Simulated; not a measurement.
# Scatterers in a linear Tc chain, part 4 of 5

Wanted: T(E), conductance and thermopower of the chain with each of a few defects.

DFT PBE, plane waves, PAW; relaxation of a chain's period (the session's first sound run).

So far, conductance of the junction (G₀): step 5 (the open system) 1.23. Also conductance of the lead as this run defines it (G₀): step 3 (the perfect wire) 6.00.

### Step 7. Relaxation of the scattering region

This step: DFT PBE, plane waves, PAW; relaxation of a junction in a chain, ends held.

System of this step: linear Tc chain, two Tc replaced by Hf, 2 periods apart. The cell holds 12 atoms: 10 Tc and 2 Hf. Cell: a = 7.500 Å, b = 7.500 Å, c = 27.031 Å, α = 90.0°, β = 90.0°, γ = 90.0°. Regions: held atoms, 8 atoms (8 Tc); free atoms, 4 atoms (2 Tc and 2 Hf). Vacuum lies along a and b. The structure's axis is c.

4 atoms at the defect are free to relax, while 8 stay where the perfect chain has them, so that the ends still repeat as a lead.

The input, input.yaml:

```yaml
crystal:
  lattice:
    - [7.5, 0.0, 0.0]
    - [0.0, 7.5, 0.0]
    - [0.0, 0.0, 27.0309557244]
  atoms:
    - { symbol: Tc, position: [0.5, 0.5, 0.0] }
    - { symbol: Tc, position: [0.5, 0.5, 0.080225785] }
    - { symbol: Tc, position: [0.5, 0.5, 0.16045157] }
    - { symbol: Tc, position: [0.5, 0.5, 0.240677355] }
    - { symbol: Tc, position: [0.5, 0.5, 0.32090314] }
    - { symbol: Hf, position: [0.5, 0.5, 0.41045157], spin: 1.0 }
    - { symbol: Tc, position: [0.5, 0.5, 0.5] }
    - { symbol: Hf, position: [0.5, 0.5, 0.58954843], spin: 1.0 }
    - { symbol: Tc, position: [0.5, 0.5, 0.67909686] }
    - { symbol: Tc, position: [0.5, 0.5, 0.759322645] }
    - { symbol: Tc, position: [0.5, 0.5, 0.83954843] }
    - { symbol: Tc, position: [0.5, 0.5, 0.919774215] }
magnetization:
  spin_polarized: true
kpoints:
  mp_grid: { grid: [1, 1, 3] }
scf:
  occupations: { method: fermi_dirac, width: 0.05 }
hamiltonian:
  xc: pbe
relax:
  constraints: [{ sites: [0, 1, 2, 3, 8, 9, 10, 11] }]
  f_tol: 0.03
  max_steps: 40
```

Command:

```
dft run input.yaml --threads 4 --pin off --max-ram 8192MiB --backend cpu --events-out ev --progress --plain --runs-dir out
```

Numbers of over 12 decimals in the logs are rounded to 6 here.

The program printed:

```text
Warning: crystal.symmetry: narrowed to the stabiliser of the relax constraints — unitary ops 16 → 8; lowered at sites 4, 8 (the operations that carried what is held of a site onto what its image site leaves free; the constrained walk keeps no symmetry that its constraints do not admit)
[...]
Crystal: 12 atoms, lattice volume = 1520.491 Å³
Basis set: ecut = 500 eV, 38691 PW (Γ), exchange–correlation on 120×120×400 points (8 copies of the dense FFT grid, shifted against one another)
Bands: 123, of which v1, the nominal top of the filled ones, is band 101 counted from 1 (100 counted from 0)
Symmetry: 8 space group operations
k-points: 2 of 3 (time reversal used)
[...]
Starting moments: Σ|m| = 2 μB on 2 of 12 sites
[...]
SCF iter   1: F=—  HF=-85390.890176 eV  |F-HF|=—  |Δ(HF+E_count)|=         —  Δρ=2.69e-2 (↑2.69e-2 ↓2.49e-2)  dr2=1.16e2  dr2_m=1.66e-1  M=0.903 μB ∫|m|=1.181 μB  β_m=0.30  ethr=3.10e-3  ⟨swp⟩=6.0  Hψ=1950  notcnv=0
[...]
SCF iter  21: F=-85374.268700 eV  HF=-85374.268703 eV  |F-HF|=3.03e-6  |Δ(HF+E_count)|=   1.35e-7  Δρ=7.16e-6 (↑7.16e-6 ↓6.24e-6)  dr2=3.86e-6  dr2_m=3.16e-7  M=0.767 μB ∫|m|=13.129 μB  ethr=4.36e-9  ⟨swp⟩=2.0  Hψ=1618  notcnv=0
SCF 1 converged in 21 iterations: F = -85374.268700 eV  dr2 = 3.86e-6
[...]
relax step   1: F+E_penalty+E_count = -85374.26870034 eV  Δ(F+E_penalty+E_count) = +0.000e0 eV  max|allowed force component| = 1.180e0 eV/Å  Δτ_max = 0.0000 Å  (21 SCF iters, dr2 threshold 2.25e-5 eV, accepted)
[...]
SCF iter  12: F=-85374.392968 eV  HF=-85374.392975 eV  |F-HF|=6.86e-6  |Δ(HF+E_count)|=   5.94e-6  Δρ=1.38e-5 (↑1.38e-5 ↓1.29e-5)  dr2=9.29e-6  dr2_m=1.22e-6  M=0.936 μB ∫|m|=13.420 μB  ethr=4.31e-8  ⟨swp⟩=2.2  Hψ=1802  notcnv=0
SCF 2 converged in 12 iterations: F = -85374.392968 eV  dr2 = 9.29e-6
relax step   2: F+E_penalty+E_count = -85374.39296817 eV  Δ(F+E_penalty+E_count) = -1.243e-1 eV  max|allowed force component| = 3.162e-1 eV/Å  Δτ_max = 0.1002 Å  (12 SCF iters, dr2 threshold 8.70e-5 eV, accepted)
SCF iter   1: F=—  HF=-85374.396017 eV  |F-HF|=—  |Δ(HF+E_count)|=         —  Δρ=1.07e-3 (↑1.07e-3 ↓1.01e-3)  dr2=2.60e-2  dr2_m=1.06e-2  M=0.987 μB ∫|m|=13.517 μB  β_m=0.65  ethr=1.35e-4  ⟨swp⟩=3.8  Hψ=935  notcnv=0  defer=1
[...]
SCF iter  14: F=-85374.404197 eV  HF=-85374.404197 eV  |F-HF|=4.76e-7  |Δ(HF+E_count)|=   1.24e-7  Δρ=4.27e-6 (↑3.80e-6 ↓4.27e-6)  dr2=6.24e-7  dr2_m=1.18e-7  M=1.028 μB ∫|m|=13.564 μB  ethr=3.09e-9  ⟨swp⟩=2.0  Hψ=1594  notcnv=0
SCF 3 converged in 14 iterations: F = -85374.404197 eV  dr2 = 6.24e-7
relax step   3: F+E_penalty+E_count = -85374.40419693 eV  Δ(F+E_penalty+E_count) = -1.123e-2 eV  max|allowed force component| = 2.826e-1 eV/Å  Δτ_max = 0.0331 Å  (14 SCF iters, dr2 threshold 6.25e-6 eV, accepted)
[... from here on, the SCF cycles and remarks between the steps are left out ...]
relax step   4: F+E_penalty+E_count = -85374.41671141 eV  Δ(F+E_penalty+E_count) = -1.251e-2 eV  max|allowed force component| = 3.743e-1 eV/Å  Δτ_max = 0.0626 Å  (14 SCF iters, dr2 threshold 5.74e-6 eV, accepted)
relax step   5: F+E_penalty+E_count = -85374.56212924 eV  Δ(F+E_penalty+E_count) = -1.454e-1 eV  max|allowed force component| = 1.023e0 eV/Å  Δτ_max = 0.1253 Å  (53 SCF iters, dr2 threshold 1.00e-4 eV, accepted)
relax step   6: F+E_penalty+E_count = -85374.66998317 eV  Δ(F+E_penalty+E_count) = -1.079e-1 eV  max|allowed force component| = 1.009e0 eV/Å  Δτ_max = 0.0906 Å  (9 SCF iters, dr2 threshold 1.00e-4 eV, accepted)
relax step   7: F+E_penalty+E_count = -85374.55529500 eV  Δ(F+E_penalty+E_count) = +1.147e-1 eV  max|allowed force component| = 3.044e0 eV/Å  Δτ_max = 0.1990 Å  (10 SCF iters, dr2 threshold 1.00e-4 eV, rejected (line search))
relax step   8: F+E_penalty+E_count = -85374.76774607 eV  Δ(F+E_penalty+E_count) = -9.776e-2 eV  max|allowed force component| = 6.424e-1 eV/Å  Δτ_max = 0.0995 Å  (17 SCF iters, accepted)
relax step   9: F+E_penalty+E_count = -85374.79104335 eV  Δ(F+E_penalty+E_count) = -2.330e-2 eV  max|allowed force component| = 2.570e-1 eV/Å  Δτ_max = 0.0974 Å  (8 SCF iters, dr2 threshold 1.00e-4 eV, accepted)
relax step  10: F+E_penalty+E_count = -85374.79438311 eV  Δ(F+E_penalty+E_count) = -3.340e-3 eV  max|allowed force component| = 3.564e-2 eV/Å  Δτ_max = 0.0245 Å  (7 SCF iters, dr2 threshold 1.06e-5 eV, accepted)
SCF iter   1: F=—  HF=-85374.794192 eV  |F-HF|=—  |Δ(HF+E_count)|=         —  Δρ=1.09e-4 (↑1.09e-4 ↓7.88e-5)  dr2=2.21e-4  dr2_m=7.20e-5  M=2.414 μB ∫|m|=14.659 μB  β_m=0.65  ethr=1.25e-6  ⟨swp⟩=2.0  Hψ=937  notcnv=0  defer=8
[...]
SCF iter   8: F=-85374.794438 eV  HF=-85374.794438 eV  |F-HF|=3.53e-8  |Δ(HF+E_count)|=   2.88e-8  Δρ=1.08e-6 (↑9.21e-7 ↓1.08e-6)  dr2=4.51e-8  dr2_m=1.07e-8  M=2.410 μB ∫|m|=14.655 μB  ethr=4.95e-11  ⟨swp⟩=2.0  Hψ=1762  notcnv=0
SCF 11 converged in 8 iterations: F = -85374.794438 eV  dr2 = 4.51e-8
relax step  11: F+E_penalty+E_count = -85374.79443846 eV  Δ(F+E_penalty+E_count) = -5.536e-5 eV  max|allowed force component| = 3.162e-3 eV/Å  Δτ_max = 0.0034 Å  (8 SCF iters, accepted)
NSCF: frozen V_eff on 2 k-points
the band table was solved once a step of the walk had ended and its energy, with any forces and stress, was formed, with the checks that follow a solve (2181 applications of the Hamiltonian). They found nothing against the state; the energy, forces and stress were not computed again (output.eigenvalues in the input reference)
[...]
SCF converged after 8 iterations
Magnetization: 2.4102 μB (102.2051 up, 99.7949 down)
Absolute magnetization: 14.6653 μB (∫|ρ↑−ρ↓|, with the PAW one-centre terms)
[...]
Per-site moments (μB) at R_I (Å): [(-1.067887, 0.894539), (0.337341, 0.894539), (0.580519, 0.894539), (-1.470449, 0.894539), (0.829064, 0.876308), (-0.126723, 0.876308), (0.736458, 0.869277), (-0.061450, 0.869277), (1.409396, 0.894539), (-0.325643, 0.894539), (-0.549452, 0.894539), (1.162548, 0.894539)]
Free energy (F): -85374.794438 eV
[...]
Internal energy: -85374.693010 eV  (E = F + TS)
E sigma→0 (E₀):  -85374.743724 eV
Entropy (-TS):   -0.101428 eV (-8.452 meV/atom)
Fermi energy:    -1.128368 eV
[...]
--- Forces (eV/Å), atoms counted from 1 ---
  atom   1  Tc    -0.00000000     0.00000000     0.03902606
  atom   2  Tc     0.00000000     0.00000000     0.33116174
  atom   3  Tc    -0.00000000     0.00000000     1.21104015
  atom   4  Tc     0.00000000     0.00000000    -1.71626862
  atom   5  Tc     0.00000000     0.00000000    -0.00246937
  atom   6  Hf    -0.00000000     0.00000000     0.00316153
  atom   7  Tc     0.00000000     0.00000000     0.00038194
  atom   8  Hf    -0.00000000     0.00000000     0.00281045
  atom   9  Tc     0.00000000     0.00000000     1.64174779
  atom  10  Tc    -0.00000000     0.00000000    -0.73272204
  atom  11  Tc     0.00000000     0.00000000    -1.23334788
  atom  12  Tc    -0.00000000     0.00000000     0.45549472
  max |Σ_I F_I| component: 1.65e-5 eV/Å
--- Band table (eV) ---
  k-point 0 ↑: bands = [... 97 lower, -1.5615, -1.5428, -1.3779, -1.3708, -1.2067, -0.8642, -0.7539, -0.7539, ... 18 higher]
  k-point 1 ↑: bands = [... 97 lower, -1.5638, -1.5444, -1.3763, -1.3695, -1.2872, -1.1161, -0.8843, -0.8843, ... 18 higher]
  k-point 0 ↓: bands = [... 97 lower, -1.3615, -1.2522, -1.2152, -0.9233, -0.8461, -0.7332, -0.7332, -0.7167, ... 18 higher]
  k-point 1 ↓: bands = [... 97 lower, -1.3764, -1.2602, -1.1946, -0.9943, -0.9177, -0.8739, -0.8739, -0.8401, ... 18 higher]
--- Relaxed structure (11 steps of the walk, 10 accepted, 0 SCFs on fresh bases) ---
  F+E_penalty+E_count = -85374.79443846 eV   max|allowed force component| = 3.162e-3 eV/Å
  atoms:
    - { symbol: Tc, position: [0.5, 0.5, 0.0] }
    - { symbol: Tc, position: [0.5, 0.5, 0.080226] }
    - { symbol: Tc, position: [0.5, 0.5, 0.160452] }
    - { symbol: Tc, position: [0.5, 0.5, 0.240677355] }
    - { symbol: Tc, position: [0.5, 0.5, 0.330274] }
    - { symbol: Hf, position: [0.5, 0.5, 0.408865] }
    - { symbol: Tc, position: [0.5, 0.5, 0.504642] }
    - { symbol: Hf, position: [0.5, 0.5, 0.582602] }
    - { symbol: Tc, position: [0.5, 0.5, 0.679097] }
    - { symbol: Tc, position: [0.5, 0.5, 0.759322645] }
    - { symbol: Tc, position: [0.5, 0.5, 0.83954843] }
    - { symbol: Tc, position: [0.5, 0.5, 0.919774] }
```

Wall time 12 min (4 threads of Arm Neoverse V2, shared host); peak memory 4.5 GiB.

Relaxation path:

| step | energy less that of the first step (eV) | largest force component (eV/Å) |
| --- | --- | --- |
| 1 | 0.0000 | 1.1800 |
| 2 | -0.1243 | 0.3162 |
| 3 | -0.1355 | 0.2826 |
| 4 | -0.1480 | 0.3743 |
| 5 | -0.2934 | 1.0233 |
| 6 | -0.4013 | 1.0088 |
| 7 | -0.2866 | 3.0442 |
| 8 | -0.4990 | 0.6424 |
| 9 | -0.5223 | 0.2570 |
| 10 | -0.5257 | 0.0356 |
| 11 | -0.5257 | 0.0032 |

Relaxation step 7 was tried and not accepted.

The atoms that moved most (Å):

```csv
atom,dx,dy,dz,length
Tc5,0.000,0.000,0.253,0.253
Hf8,0.000,0.000,-0.188,0.188
Tc7,0.000,0.000,0.125,0.125
Hf6,0.000,0.000,-0.043,0.043
```

This step gave:

- energy at zero smearing: -85374.7437 eV
- total moment: 2.410 μB
- absolute moment: 14.67 μB

Site moment by atom:

```
atom  site moment (μB)
 Tc1             -1.07
 Tc2              0.34
 Tc3              0.58
 Tc4             -1.47
 Tc5              0.83
 Hf6             -0.13
 Tc7              0.74
 Hf8             -0.06
 Tc9              1.41
Tc10             -0.33
Tc11             -0.55
Tc12              1.16
```

The largest force component on a free atom ends at 0.003 eV/Å, under the limit of 0.03. The first Hf ends nearest to Tc at 2.12 Å and Tc at 2.59 Å; its sphere holds -0.13 μB.

### Step 8. Transmission between the leads

This step: DFT PBE, plane waves, PAW; transmission of a junction in a chain.

The transmission is computed for this geometry in the same way.

The input, input.yaml:

```yaml
crystal:
  lattice:
    - [7.5, 0.0, 0.0]
    - [0.0, 7.5, 0.0]
    - [0.0, 0.0, 27.0309557244]
  atoms:
    - { symbol: Tc, position: [0.5, 0.5, 0.0] }
    - { symbol: Tc, position: [0.5, 0.5, 0.080225785] }
    - { symbol: Tc, position: [0.5, 0.5, 0.16045157] }
    - { symbol: Tc, position: [0.5, 0.5, 0.240677355] }
    - { symbol: Tc, position: [0.5, 0.5, 0.3302742075], spin: 0.83 }
    - { symbol: Hf, position: [0.5, 0.5, 0.4088649642], spin: -0.13 }
    - { symbol: Tc, position: [0.5, 0.5, 0.5046416213], spin: 0.74 }
    - { symbol: Hf, position: [0.5, 0.5, 0.5826017775], spin: -0.06 }
    - { symbol: Tc, position: [0.5, 0.5, 0.67909686] }
    - { symbol: Tc, position: [0.5, 0.5, 0.759322645] }
    - { symbol: Tc, position: [0.5, 0.5, 0.83954843] }
    - { symbol: Tc, position: [0.5, 0.5, 0.919774215] }
magnetization:
  spin_polarized: true
kpoints:
  mp_grid: { grid: [1, 1, 5] }
scf:
  occupations: { method: fermi_dirac, width: 0.05 }
hamiltonian:
  xc: pbe
output:
  transmission:
    e_range: [-2, 2]
    de: 0.035
    kmesh: [1, 1]
    reduced_basis: true
    leads: [[11, 0]]
  dos: { projected: true, e_range: [-4, 3] }
  write_potential: true
  write_density: true
  volumetric_format: npy
```

The program printed:

```text
Engine: dft, aarch64-unknown-linux-gnu
Pseudopotentials: kind: paw
Pseudopotential: Tc, paw, valence charge 15, recommended cutoff 500 eV (normal), Tc.paw
Pseudopotential: Hf, paw, valence charge 26, recommended cutoff 420 eV (normal), Hf.paw
Functional definition: PBE
  parameter kappa = 0.804
  parameter beta = 0.066725
  exchange = pbe_x(kappa = kappa, mu = beta*pi^2/3)
  correlation = pbe_c(beta = beta)
Crystal: 12 atoms, lattice volume = 1520.491 Å³
Basis set: ecut = 500 eV, 38691 PW (Γ)
Bands: 123, of which v1, the nominal top of the filled ones, is band 101 counted from 1 (100 counted from 0)
Symmetry: 8 space group operations
Space group: P4mm (ITA 99), of the structure as read, at distance tolerance 1.1e-4 Å
Magnetic group: BNS 99.163 (UNI 823), of the structure as read, at distance tolerance 1.1e-4 Å
k-points: 3 of 5 (time reversal used)
Non-local potential: Tc, projectors of the file, l = 0: 3, l = 1: 3, l = 2: 2, l = 3: 2
Non-local potential: Hf, projectors of the file, l = 0: 3, l = 1: 2, l = 2: 2, l = 3: 3
PAW form: soft (Blöchl's): semilocal exchange-correlation on the pseudo side does not see the compensation charge
PAW one-centre angular grid: Tc, 590 points (default); XC on 64 Gauss nodes
PAW one-centre angular grid: Hf, 590 points (default); XC on 64 Gauss nodes
Initial density: superposition of atomic densities (neutral atoms: chi_scale 0, normalization atom)
Starting moments: Σ|m| = 1.76 μB on 4 of 12 sites
Initial wavefunctions: pseudopotential atomic-orbital guess
Functional: x = pbe(κ = 0.804, μ = 0.219515), c = pbe(β = 0.066725)
SCF iter   1: F=—  HF=-85384.071006 eV  |F-HF|=—  |Δ(HF+E_count)|=         —  Δρ=2.45e-2 (↑2.41e-2 ↓2.45e-2)  dr2=1.98e2  dr2_m=1.04e0  M=3.820 μB ∫|m|=4.292 μB  β_m=0.30  ethr=3.10e-3  ⟨swp⟩=6.3  Hψ=2667  notcnv=0  defer=4
Mixer restart at iter 1: flushing history
preconditioner: auto → LDOS  [metal: Δε(μ)=0.032 eV  Ē_g=5.537 eV  σ=0.050 eV  W_gap=0.16  n_scr=204 (ndim 8)  ℏωp=9.8 eV  f_vac=0.620  D(μ)=46.55/eV (n_scr^D=328)]
spin=Collinear: LDOS preconditioning applied to the charge; magnetization (m = ρ↑ − ρ↓) channel mixes plain (no charge-response kernel on spin).
SCF iter   2: F=—  HF=-85379.684072 eV  |F-HF|=—  |Δ(HF+E_count)|=    4.39e0  Δρ=1.83e-2 (↑1.77e-2 ↓1.83e-2)  dr2=1.01e2  dr2_m=7.53e-1  M=4.148 μB ∫|m|=4.846 μB  β_m=0.56  ethr=3.10e-3  ⟨swp⟩=3.0  Hψ=1508  notcnv=0  defer=10
SCF iter   3: F=—  HF=-85375.614265 eV  |F-HF|=—  |Δ(HF+E_count)|=         —  Δρ=1.28e-2 (↑1.26e-2 ↓1.28e-2)  dr2=4.89e1  dr2_m=7.32e-2  M=3.059 μB ∫|m|=5.730 μB  β_m=0.56  ethr=3.10e-3  ⟨swp⟩=4.0  Hψ=1844  notcnv=0  defer=16
[...]
SCF iter  28: F=-85374.793944 eV  HF=-85374.793944 eV  |F-HF|=3.03e-8  |Δ(HF+E_count)|=   1.43e-8  Δρ=7.81e-7 (↑5.42e-7 ↓7.81e-7)  dr2=3.53e-8  dr2_m=3.17e-9  M=2.273 μB ∫|m|=14.628 μB  ethr=1.65e-11  ⟨swp⟩=12.3  Hψ=2799  notcnv=0
SCF 1 converged in 28 iterations: F = -85374.793944 eV  dr2 = 3.53e-8
[...]
WARN: The output density's exchange-correlation potential varies sharply where the density is thin. Do not read a vacuum level from v_tot or v_xc, or from such a field of the output density. On a cell that repeats whose density bears no net charge and no dipole along the vacuum's axis use v_es (v_loc + v_h of the components); under efield.dipole_correction with no amplitude use v_es + v_field, which holds any externa [...]
SCF converged after 28 iterations
Magnetization: 2.2731 μB (102.1366 up, 99.8634 down)
Absolute magnetization: 14.6377 μB (∫|ρ↑−ρ↓|, with the PAW one-centre terms)
Spin contamination: 4.3874 ħ² per cell (⟨S²⟩ above its minimum at these occupations)
Per-site moments (μB) at R_I (Å): [(-1.071465, 0.894539), (0.342366, 0.894539), (0.570709, 0.894539), (-1.467762, 0.894539), (0.820514, 0.876308), (-0.127852, 0.876308), (0.730720, 0.869277), (-0.062871, 0.869277), (1.410688, 0.894539), (-0.321508, 0.894539), (-0.550050, 0.894539), (1.165608, 0.894539)]
Free energy (F): -85374.793944 eV
Harris-Foulkes:  -85374.793944 eV  (|F-HF|=3.03e-8)
Internal energy: -85374.694233 eV  (E = F + TS)
E sigma→0 (E₀):  -85374.744088 eV
Entropy (-TS):   -0.099710 eV (-8.309 meV/atom)
Fermi energy:    -1.117008 eV
--- Per-component energies (eV) ---
  E_band       = -4985.381312
  E_kinetic    = 7141.535061
  E_local      = -65832.544467  (includes V_loc(G=0)·N_el)
  E_nonlocal   = 383.282728
  E_hartree    = 27564.955329
  E_xc         = -2967.127702
  E_vxc        = -3441.610159  (∫ρ·V_xc dr)
  E_paw        = -46644.641713  (= ΣΔE_a)
  E_vpaw       = 1634.047944  (= ΣTr[D̂ρ^β])
  E_aug_tail   = -0.000287  (compensation charges beyond the density's cutoff)
  E_ewald      = -5020.153183
  E_smearing   = -0.099710  (= −TS)
  E_closure    = 0.000000  (closes the sum)
  Σ components = -85374.793944   (vs F -85374.793944, Δ=0.00e0)
--- Band table (eV; the first three rows and the last of 6) ---
  k-point 0 ↑: bands = [... 97 lower, -1.5544, -1.5352, -1.3730, -1.3656, -1.2021, -0.8565, -0.7462, -0.7462, ... 18 higher]
  k-point 1 ↑: bands = [... 97 lower, -1.5555, -1.5360, -1.3722, -1.3650, -1.1860, -1.0449, -0.8102, -0.8102, ... 18 higher]
  k-point 2 ↑: bands = [... 97 lower, -1.5573, -1.5372, -1.3710, -1.3640, -1.3626, -1.1040, -0.9013, -0.9013, ... 18 higher]
  k-point 2 ↓: bands = [... 97 lower, -1.3782, -1.2635, -1.2239, -1.0089, -0.9210, -0.9000, -0.9000, -0.8384, ... 18 higher]
Error: transmission: no period of the lead [11, 0] can be cut out: its layers do not repeat over as many steps as clear the projector spheres, an atom at its sites or at a plane toward a junction has no like one a step on, or the cell holds no second period. Name sites farther from the lead's end, or add layers. The run can end with other places, moments or Hubbard potentials than the input shows: name the leads of that state
```

It took 3.1 min on 4 threads; peak memory 5.2 GiB.

The run ended with an error after its SCF cycle had converged; no result of it is taken.

The program's message: “Error: transmission: no period of the lead [11, 0] can be cut out: its layers do not repeat over as many steps as clear the projector spheres, an atom at its sites or at a plane toward a junction has …”

(Part 4 of 5 ends here.)

[Logs are printed without paths, hosts, clocks, repeated set-up lines and the standing remarks that a program may print on its own settings, such as how far it seeks lower states.]

[Hosts, paths, dates, database ids (printed as entryN), source tags and the programs' standing remarks are cut or masked in the printed files.]
